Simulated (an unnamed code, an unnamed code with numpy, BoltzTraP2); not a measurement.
# Band extrema and thermoelectric coefficients of NaBeBr3 (invented, started as perovskite)

How do electrons and holes move in NaBeBr3 (invented, started as perovskite)? Find the band edges, their curvature and the transport coefficients against doping.

Main program and level: unnamed code; DFT PBE, scalar-relativistic, plane waves, PAW.

Most raw output is cut from this account.

**1. Set-up**

The structure is cubic, space group Pm-3m (No. 221). Conventional cell: a = 4.820 Å, b = 4.820 Å, c = 4.820 Å, α = 90.00°, β = 90.00°, γ = 90.00°. Nearest to Na lie 12 Br at 3.41 Å. Be has 6 Br at 2.41 Å nearest. Nearest to Br lie 2 Be at 2.41 Å and 4 Na at 3.41 Å. Farther neighbours and most contacts between anions are not listed.

**2. A first look on a coarse mesh**

A coarse mesh with broad smearing shows cheaply whether there is a gap and how far the cell is from rest. The later settings follow from it.

Contents of input.yaml:

```yaml
crystal:
  lattice:
    - [4.82, 0.0, 0.0]
    - [0.0, 4.82, 0.0]
    - [0.0, 0.0, 4.82]
  atoms:
    - { symbol: Na, position: [0.0, 0.0, 0.0] }
    - { symbol: Be, position: [0.5, 0.5, 0.5] }
    - { symbol: Br, position: [0.5, 0.5, 0.0] }
    - { symbol: Br, position: [0.5, 0.0, 0.5] }
    - { symbol: Br, position: [0.0, 0.5, 0.5] }
kpoints:
  mp_grid: { grid: [4, 4, 4] }
hamiltonian:
  xc: pbe
scf:
  occupations: { method: gaussian, width: 0.1 }
output:
  forces: true
  stress: true
  eigenvalues: true
```

On the command line:

```console
$ dft run input.yaml --threads 4 --pin off --max-ram 9216MiB --backend cpu --events-out ev --progress --plain --runs-dir out
```

Wall time 0.5 s (4 threads of Arm Neoverse V2, shared host); peak memory 0.35 GiB.

A gap read on the k-mesh alone can miss the band edges.

This step gave:

| Property | Result |
| --- | --- |
| free energy | -9932.9453 eV |
| pressure | 3.443 GPa |
| energy per atom | -1986.5891 eV |
| volume per atom | 22.40 Å³ |
| VBM k | -0.5, -0.5, -0.5 |
| CBM k | 0, 0, 0 |
| gap on the ground-state mesh | 1.017 eV |
| direct gap on the ground-state mesh | 1.869 eV |

The cell starts compressed (3.4 GPa), and the mesh shows a gap of 1.02 eV.

**3. Relaxing the structure**

Gaps and masses hang on the geometry, which is therefore relaxed at this level first.

input.yaml, the sections that differ from step 2:

```yaml
kpoints:
  mp_grid: { grid: [6, 6, 6] }
scf:
  occupations: { method: gaussian, width: 0.02 }
output:
  forces: true
  stress: true
  eigenvalues: true
  write_density: true
  write_potential: true
  elf: true
  volumetric_format: npy
relax:
  adjacent_minimum: "off"
  f_tol: 0.005
  max_steps: 80
  cell: { stress_tol: 0.05 }
# crystal, hamiltonian: as in step 2
```

Wall time 3.7 s (4 threads); peak memory 0.42 GiB.

The steps of the relaxation:

| step | energy less that of the first step (eV) | largest force component (eV/Å) | pressure (GPa) | volume (Å³) |
| --- | --- | --- | --- | --- |
| 1 | 0.0000 | 0.0000 | 3.43 | 111.98 |
| 2 | -0.0958 | 0.0000 | 0.12 | 121.29 |
| 3 | -0.0959 | 0.0000 | 0.02 | 121.65 |
| 4* | -0.0966 | 0.0000 | 0.01 | 121.65 |

Relaxation steps marked * repeat the geometry before them on a plane-wave basis chosen anew for their cell, so energy and pressure can jump there.

Forces are held to the 48 operations that the run works with; a distortion that breaks them can't arise in this run.

| conventional cell, symmetrised | before | after | change |
| --- | --- | --- | --- |
| a (Å) | 4.820 | 4.955 | +2.8 % |
| b (Å) | 4.820 | 4.955 | +2.8 % |
| c (Å) | 4.820 | 4.955 | +2.8 % |
| volume (Å³/atom) | 22.40 | 24.33 | +8.6 % |

Final coordinates:

```
Na Be Br
1.0
     4.95491    0.00000    0.00000
     0.00000    4.95491    0.00000
     0.00000    0.00000    4.95491
Na Be Br
1 1 3
Direct
  0.00000 0.00000 0.00000
  0.50000 0.50000 0.50000
  0.50000 0.50000 0.00000
  0.50000 0.00000 0.50000
  0.00000 0.50000 0.50000
```

This step gave:

- free energy: -9933.0441 eV
- pressure: 0.01227 GPa
- energy per atom: -1986.6088 eV
- volume per atom: 24.33 Å³
- gap on the ground-state mesh: 0.9700 eV
- direct gap on the ground-state mesh: 1.723 eV

Electrostatic potential energy in the ac plane at fractional y = 0.500, with atoms of Be and Br within 0.2 Å of it. With pseudopotentials it is smooth inside the atoms' cores, unlike the true potential.

Ten even steps from '0' (-71 eV) to '9' (9 eV), each cell a mean:
```
99998400169999
99999743589999
99999988899999
99999999999999
67999988899986
02799755689851
00588632589830
01699743589840
35899876799974
89999998999998
99999998999999
99999865799999
99999510279999
99998300069999
```
Columns run along a (5.0 Å; values clipped at the 3rd and 97th percentile), rows up along c (5.0 Å). Atoms in or near the plane, at fractional coordinates: Be at (0.50, 0.50), Br at (0.50, 0.00), Br at (0.00, 0.50).

ELF in the ac plane at fractional y = 0.500, with atoms of Be and Br within 0.2 Å of it. It is the smooth field of the valence electrons, not physical close to the nuclei.

Ten even steps from '0' (0.00) to '9' (0.88), each cell a mean:
```
00279820599510
10048987996201
63114899862125
98411477631269
99852245323699
37985210136895
03987200057970
15986200147982
89963222224898
99631367521489
76213688851147
31026999984102
00169953798300
00379810399610
```
Columns run along a (5.0 Å), rows up along c (5.0 Å). Atoms in or near the plane, at fractional coordinates: Be at (0.50, 0.50), Br at (0.50, 0.00), Br at (0.00, 0.50).

Valence density in the ac plane at fractional y = 0.500, with atoms of Be and Br within 0.2 Å of it. It is the smooth field of the valence electrons, not physical close to the nuclei.

Ten even steps from '0' (0.0 e/Å³) to '9' (1.1 e/Å³), each cell a mean:
```
00014975972000
00012699851000
00001355421000
32100122210112
86311111111257
89631110112489
27841100012595
58731100112597
98521111111369
54210111110124
11001234310011
00002578631000
00014887962000
00015952883000
```
Columns run along a (5.0 Å), rows up along c (5.0 Å). Atoms in or near the plane, at fractional coordinates: Be at (0.50, 0.50), Br at (0.50, 0.00), Br at (0.00, 0.50).

**4. Relaxing the structure**

This relaxation starts from the cell in which the run before ended, with a plane-wave basis chosen for that cell.

Edit input.yaml of step 3 so:

```diff
@@ -2,5 +2,5 @@
   lattice:
-    - [4.82, 0.0, 0.0]
-    - [0.0, 4.82, 0.0]
-    - [0.0, 0.0, 4.82]
+    - [4.954914279, 0.0, 0.0]
+    - [0.0, 4.954914279, 0.0]
+    - [0.0, 0.0, 4.954914279]
   atoms:
```

Elapsed: 2 s, on 4 threads; peak memory 0.42 GiB.

Little changed from the start: no atom moved by 0.005 Å and no cell edge by 0.1 %.

Numbers from this step:

| Quantity | Value |
| --- | --- |
| pressure | 0.01228 GPa |

**5. Tighter thresholds**

The runs that follow take small differences, which need a base closer to rest than an ordinary relaxation gives.

input.yaml, the sections that differ from step 4:

```yaml
scf:
  occupations: { method: fixed }
output:
  forces: true
  stress: true
  eigenvalues: true
relax:
  adjacent_minimum: "off"
  f_tol: 0.001
  max_steps: 60
  cell: { stress_tol: 0.01 }
# crystal, kpoints, hamiltonian: as in step 4
```

It took 2.8 s on 4 threads; peak memory 0.41 GiB.

Little changed from the start: no atom moved by 0.005 Å and no cell edge by 0.1 %.

Numbers from this step:

```yaml
pressure: 5.90e-4 GPa
volume_per_atom: 24.34 Å³
gap_on_the_ground_state_mesh: 0.9697 eV
direct_gap_on_the_ground_state_mesh: 1.722 eV
```

**6. Band mesh and path**

Transport needs the bands over the whole zone. They are solved at fixed density on 10×10×10 points, with empty bands.

Contents of input.yaml:

```yaml
crystal:
  lattice:
    - [4.9554749052, 0.0, 0.0]
    - [0.0, 4.9554749052, 0.0]
    - [0.0, 0.0, 4.9554749052]
  atoms:
    - { symbol: Na, position: [0.0, 0.0, 0.0] }
    - { symbol: Be, position: [0.5, 0.5, 0.5] }
    - { symbol: Br, position: [0.5, 0.5, 0.0] }
    - { symbol: Br, position: [0.5, 0.0, 0.5] }
    - { symbol: Br, position: [0.0, 0.5, 0.5] }
kpoints:
  mp_grid: { grid: [6, 6, 6] }
  band_path:
    path:
      - [[0.0, 0.0, 0.0], [0.0, 0.5, 0.0], [0.5, 0.5, 0.0], [0.0, 0.0, 0.0], [0.5, 0.5, 0.5], [0.0, 0.5, 0.0]]
      - [[0.5, 0.5, 0.5], [0.5, 0.5, 0.0]]
    npoints: 8
hamiltonian:
  xc: pbe
scf:
  occupations: { method: gaussian, width: 0.01 }
  n_extra_bands: 11
output:
  eigenvalues: true
  boltztrap: { nscf_kmesh: [10, 10, 10] }
checkpoint:
  read: start.run
  write: ck
  compress: false
  write_wavefunctions: false
  write_every: 100000
```

It took 3.1 s on 4 threads; peak memory 0.39 GiB.

This step gave:

- gap on the ground-state mesh: 0.9696 eV

The electronic bands at the labelled points (eV, zero at the Fermi level of the run; v1 is the highest filled band, c1 the lowest empty one):

| point | v4 | v3 | v2 | v1 | c1 | c2 | c3 | c4 |
| --- | --- | --- | --- | --- | --- | --- | --- | --- |
| Γ | -1.60 | -1.24 | -1.24 | -1.24 | 0.48 | 2.80 | 6.37 | 6.37 |
| halfway | -1.87 | -1.78 | -1.35 | -1.35 | 1.47 | 3.75 | 6.17 | 6.92 |
| X | -2.25 | -1.95 | -1.36 | -1.36 | 3.44 | 3.94 | 5.24 | 5.90 |
| halfway | -2.23 | -1.77 | -1.54 | -1.04 | 3.62 | 4.05 | 5.50 | 6.09 |
| M | -2.20 | -2.20 | -1.50 | -0.51 | 4.00 | 4.00 | 5.17 | 5.56 |
| halfway | -1.92 | -1.68 | -1.59 | -1.06 | 2.00 | 4.39 | 6.35 | 6.72 |
| Γ | -1.60 | -1.24 | -1.24 | -1.24 | 0.48 | 2.80 | 6.37 | 6.37 |
| halfway | -2.66 | -1.09 | -1.02 | -1.02 | 2.27 | 4.53 | 5.74 | 6.28 |
| R | -1.47 | -0.48 | -0.48 | -0.48 | 3.18 | 3.42 | 3.42 | 3.42 |
| halfway | -2.08 | -1.27 | -1.03 | -0.92 | 3.59 | 3.93 | 4.54 | 6.13 |
| X | -2.25 | -1.95 | -1.36 | -1.36 | 3.44 | 3.94 | 5.24 | 5.90 |
| jump to R | -1.47 | -0.48 | -0.48 | -0.48 | 3.18 | 3.42 | 3.42 | 3.42 |
| halfway | -1.48 | -1.10 | -1.10 | -0.49 | 3.77 | 3.77 | 3.84 | 4.69 |
| M | -2.20 | -2.20 | -1.50 | -0.51 | 4.00 | 4.00 | 5.17 | 5.56 |

The path shows an indirect gap of 0.97 eV (valence top at R, conduction bottom at Γ). The least direct gap is 1.72 eV.

**7. Curvature at the band edges**

Central differences along 13 directions give the curvature at each extremum. Two step lengths are used, which the caption names.

input.yaml, the sections that differ from step 6:

```yaml
kpoints:
  mp_grid: { grid: [6, 6, 6] }
output:
  eigenvalues: true
  eigenstates:
    kpoints:
      - [0.0, 0.0, 0.0]
      - [0.006309507, 0.0, 0.0]
      - [0.0, 0.006309507, 0.0]
      - [0.0, 0.0, 0.006309507]
      - [0.004461495, 0.004461495, 0.0]
      - [0.004461495, -0.004461495, 0.0]
      - [0.004461495, 0.0, 0.004461495]
      - [0.004461495, 0.0, -0.004461495]
      [... 98 more points cut here ...]
# crystal, hamiltonian, scf, checkpoint: as in step 6
```

The job ended after 3.9 s (4 threads; peak memory 0.43 GiB; 15 s of CPU time).

Numbers from this step:

| Quantity | Value |
| --- | --- |
| gap | 0.9696 eV |
| least direct gap at the extrema | 1.722 eV |

Principal masses from central differences at 0.008 and 0.03 1/Å; none where several bands meet, where no mass tensor could be fitted or where the gap at the point is too small for a parabola. Band extrema:

| band | point | k1 | k2 | k3 | valleys in the zone | degeneracy | E - E_VBM (eV) | direct gap there (eV) | m1 (m_e) | m2 (m_e) | m3 (m_e) | DOS mass of one valley (m_e) | conductivity mass (m_e) | non-parabolicity (1/eV) |
| --- | --- | --- | --- | --- | --- | --- | --- | --- | --- | --- | --- | --- | --- | --- |
| conduction | Γ | 0 | 0 | 0 | 1 | 1 | 0.9696 | 1.722 | 0.289 | 0.289 | 0.289 | 0.289 | 0.289 | - |
| valence | R | -0.5 | -0.5 | -0.5 | 1 | 3 | 0 | 3.661 | - | - | - | - | - | - |

Cartesian directions of the cell. Directional masses, by row:

| band | point | branch from the edge | offset from the edge (eV) | m along 100 (m_e) | m along 010 (m_e) | m along 001 (m_e) | m along 110 (m_e) | m along 101 (m_e) | m along 011 (m_e) | m along 111 (m_e) |
| --- | --- | --- | --- | --- | --- | --- | --- | --- | --- | --- |
| conduction | Γ | 1 | 0 | 0.289 | 0.289 | 0.289 | 0.289 | 0.289 | 0.289 | 0.289 |
| valence | R | 1 | 0 | 29.2 | 29.2 | 29.2 | 1.79 | 1.79 | 1.79 | 1.37 |
| valence | R | 2 | 0 | 0.536 | 0.536 | 0.536 | 0.746 | 0.746 | 0.746 | 0.665 |
| valence | R | 3 | 0 | 0.536 | 0.536 | 0.536 | 0.536 | 0.536 | 0.536 | 0.665 |

The band alignment (eV, zero at the valence-band maximum):

|  | energy (eV) |
| --- | --- |
| conduction Γ | 0.97 |
| valence R | 0.00 |
| valence R | 0.00 |
| valence R | 0.00 |

The refined gap is 0.970 eV, within a few meV of the value on the ground-state mesh. The valence top is threefold here, which spin–orbit coupling would split.

**8. Boltzmann transport at constant relaxation time**

Boltzmann transport with one relaxation time: doping only moves the chemical potential, and τ drops out of the Seebeck and Hall coefficients.

This step: DFT PBE, scalar-relativistic, plane waves, PAW (unnamed code with numpy post-processing).

This step gave:

* hole density-of-states mass at 300 K: 5.12 m_e, all valleys
* electron density-of-states mass at 300 K: 0.292 m_e, all valleys; rough where light
* gap used: 0.9696 eV

Rigid bands, constant relaxation time; rows that the mesh does not resolve are left out; x, y and z agree. Transport, by row, the first 40 of 47 rows:

| T (K) | doping (cm^-3, + holes) | mu - E_VBM (eV) | S x (uV/K) | sigma/tau x (1/(Ω m s)) | kappa_e/tau x (W/(m K s)) | S² sigma/tau x (W/(m K² s)) | R_H, B along z (cm³/C) | Lorenz number (1e-8 V²/K²) | conductivity mass (m_e) | minority/majority carriers | mean S with tau ~ 1/DOS (uV/K) |
| --- | --- | --- | --- | --- | --- | --- | --- | --- | --- | --- | --- |
| 300 | -1.00e21 | 1.833 | -14.4 | 5.65e19 | 4.10e14 | 1.18e10 | -0.00593 | 2.41 | 0.498 | 4.80e-32 | -7.6 |
| 300 | -3.00e20 | 1.414 | -25.5 | 1.92e19 | 1.39e14 | 1.25e10 | -0.0205 | 2.42 | 0.44 | 1.70e-24 | -11.6 |
| 300 | -1.00e20 | 1.206 | -44.9 | 7.46e18 | 5.28e13 | 1.50e10 | -0.0625 | 2.36 | 0.378 | 1.60e-20 | -20.1 |
| 300 | -3.00e19 | 1.079 | -89 | 2.52e18 | 1.66e13 | 2.00e10 | -0.209 | 2.19 | 0.335 | 7.20e-18 | -56.3 |
| 300 | -1.00e19 | 1.014 | -153.7 | 8.88e17 | 5.37e12 | 2.10e10 | -0.627 | 2.02 | 0.317 | 2.60e-16 | -115.9 |
| 300 | -3.00e18 | 0.969 | -243.8 | 2.74e17 | 1.56e12 | 1.63e10 | -2.08 | 1.9 | 0.309 | 5.10e-15 | -201.6 |
| 300 | -1.00e18 | 0.9363 | -334.3 | 9.21e16 | 5.13e11 | 1.03e10 | -6.24 | 1.86 | 0.306 | 5.40e-14 | -289.9 |
| 300 | -1.00e17 | 0.8748 | -530.8 | 9.25e15 | 5.10e10 | 2.61e9 | -62.4 | 1.84 | 0.305 | 5.90e-12 | -485.3 |
| 300 | 1.00e17 | 0.2062 | 882.7 | 2.48e15 | 1.12e10 | 1.93e9 | 51.4 | 1.51 | 1.14 | 5.90e-12 | 858.9 |
| 300 | 1.00e18 | 0.1466 | 684.3 | 2.48e16 | 1.12e11 | 1.16e10 | 5.14 | 1.51 | 1.14 | 5.90e-14 | 660.6 |
| 300 | 3.00e18 | 0.1182 | 589.6 | 7.43e16 | 3.37e11 | 2.58e10 | 1.71 | 1.51 | 1.14 | 6.50e-15 | 566 |
| 300 | 1.00e19 | 0.0868 | 485.9 | 2.48e17 | 1.12e12 | 5.85e10 | 0.514 | 1.51 | 1.14 | 5.80e-16 | 462.4 |
| 300 | 3.00e19 | 0.0577 | 391.4 | 7.43e17 | 3.39e12 | 1.14e11 | 0.171 | 1.52 | 1.14 | 6.30e-17 | 368.5 |
| 300 | 1.00e20 | 0.0242 | 288.3 | 2.47e18 | 1.15e13 | 2.05e11 | 0.0511 | 1.55 | 1.14 | 5.20e-18 | 267 |
| 300 | 3.00e20 | -0.0111 | 195.6 | 7.32e18 | 3.58e13 | 2.80e11 | 0.0169 | 1.63 | 1.15 | 4.40e-19 | 178 |
| 300 | 1.00e21 | -0.0676 | 102.3 | 2.31e19 | 1.32e14 | 2.41e11 | 0.00502 | 1.9 | 1.22 | 1.50e-20 | 90.5 |
| 600 | -1.00e21 | 1.829 | -26.9 | 5.62e19 | 8.07e14 | 4.06e10 | -0.00595 | 2.39 | 0.501 | 3.10e-16 | -13.4 |
| 600 | -3.00e20 | 1.407 | -51 | 1.91e19 | 2.72e14 | 4.96e10 | -0.0206 | 2.38 | 0.443 | 3.60e-12 | -22.7 |
| 600 | -1.00e20 | 1.194 | -88 | 7.30e18 | 9.71e13 | 5.65e10 | -0.0626 | 2.22 | 0.386 | 6.80e-10 | -45.2 |
| 600 | -3.00e19 | 1.057 | -156.4 | 2.40e18 | 2.91e13 | 5.88e10 | -0.21 | 2.02 | 0.352 | 3.20e-8 | -108 |
| 600 | -1.00e19 | 0.9741 | -237.2 | 8.32e17 | 9.58e12 | 4.69e10 | -0.629 | 1.92 | 0.339 | 4.70e-7 | -186.8 |
| 600 | -3.00e18 | 0.9022 | -335.5 | 2.54e17 | 2.85e12 | 2.86e10 | -2.1 | 1.87 | 0.333 | 6.40e-6 | -284 |
| 600 | -1.00e18 | 0.8426 | -428.6 | 8.49e16 | 9.50e11 | 1.56e10 | -6.29 | 1.86 | 0.332 | 6.00e-5 | -376.7 |
| 600 | -1.00e17 | 0.7226 | -622.4 | 8.58e15 | 1.30e11 | 3.32e9 | -62.3 | 2.52 | 0.331 | 0.0061 | -573.6 |
| 600 | 1.00e17 | 0.4591 | 905 | 2.36e15 | 1.46e11 | 1.93e9 | 42.2 | 10.4 | 1.2 | 0.0061 | -111.2 |
| 600 | 1.00e18 | 0.3403 | 751.5 | 2.29e16 | 2.19e11 | 1.29e10 | 4.96 | 1.6 | 1.23 | 6.20e-5 | 711.6 |
| 600 | 3.00e18 | 0.2835 | 657.3 | 6.87e16 | 6.24e11 | 2.97e10 | 1.66 | 1.51 | 1.23 | 6.90e-6 | 637 |
| 600 | 1.00e19 | 0.221 | 553.6 | 2.29e17 | 2.07e12 | 7.02e10 | 0.497 | 1.51 | 1.23 | 6.20e-7 | 535.6 |
| 600 | 3.00e19 | 0.1636 | 459 | 6.86e17 | 6.21e12 | 1.45e11 | 0.166 | 1.51 | 1.23 | 6.80e-8 | 441.3 |
| 600 | 1.00e20 | 0.0993 | 355.6 | 2.28e18 | 2.09e13 | 2.88e11 | 0.0496 | 1.52 | 1.24 | 5.90e-9 | 338.2 |
| 600 | 3.00e20 | 0.0367 | 262 | 6.78e18 | 6.38e13 | 4.65e11 | 0.0164 | 1.57 | 1.25 | 5.80e-10 | 245.4 |
| 600 | 1.00e21 | -0.0469 | 162.7 | 2.19e19 | 2.25e14 | 5.79e11 | 0.00483 | 1.71 | 1.29 | 3.50e-11 | 147.9 |
| 900 | -3.00e20 | 1.396 | -75.6 | 1.90e19 | 3.93e14 | 1.09e11 | -0.0206 | 2.3 | 0.446 | 6.10e-8 | -36.4 |
| 900 | -1.00e20 | 1.174 | -126 | 7.09e18 | 1.36e14 | 1.13e11 | -0.0627 | 2.13 | 0.397 | 3.20e-6 | -72.9 |
| 900 | -3.00e19 | 1.019 | -206 | 2.29e18 | 4.08e13 | 9.71e10 | -0.21 | 1.98 | 0.37 | 7.90e-5 | -149 |
| 900 | -1.00e19 | 0.9141 | -292 | 7.84e17 | 1.39e13 | 6.68e10 | -0.631 | 1.97 | 0.36 | 9.20e-4 | -234.2 |
| 900 | -3.00e18 | 0.8143 | -387.7 | 2.41e17 | 5.50e12 | 3.62e10 | -2.07 | 2.54 | 0.355 | 0.011 | -333.5 |
| 900 | -1.00e18 | 0.7332 | -445.1 | 8.89e16 | 5.41e12 | 1.76e10 | -5.48 | 6.76 | - | 0.086 | -419.6 |
| 900 | -1.00e17 | 0.6498 | -324.9 | 3.60e16 | 1.04e13 | 3.79e9 | -11.2 | 32 | - | 0.73 | -505.3 |
| 900 | 1.00e17 | 0.6259 | -198.7 | 3.02e16 | 1.21e13 | 1.19e9 | -11.2 | 44.6 | - | 0.73 | -526.2 |

Mean of the diagonal. The Seebeck coefficient by p-type doping:

| p-type doping (cm^-3) | 300 K (μV/K) | 600 K (μV/K) | 900 K (μV/K) |
| --- | --- | --- | --- |
| 1.0e17 | 883 | 905 | -199 |
| 1.0e18 | 684 | 752 | 427 |
| 3.0e18 | 590 | 657 | 638 |
| 1.0e19 | 486 | 554 | 589 |
| 3.0e19 | 391 | 459 | 499 |
| 1.0e20 | 288 | 356 | 396 |
| 3.0e20 | 196 | 262 | 302 |
| 1.0e21 | 102 | 163 | 201 |

(Part 1 of 2 ends here.)

[Launcher and loader lines and one remark on files are left out of these logs.]

[Logs are printed without paths, hosts, clocks, repeated set-up lines and the standing remarks that a program may print on its own settings, such as how far it seeks lower states.]

[Hosts, paths, dates, database ids (printed as entryN), source tags and the programs' standing remarks are cut or masked in the printed files.]
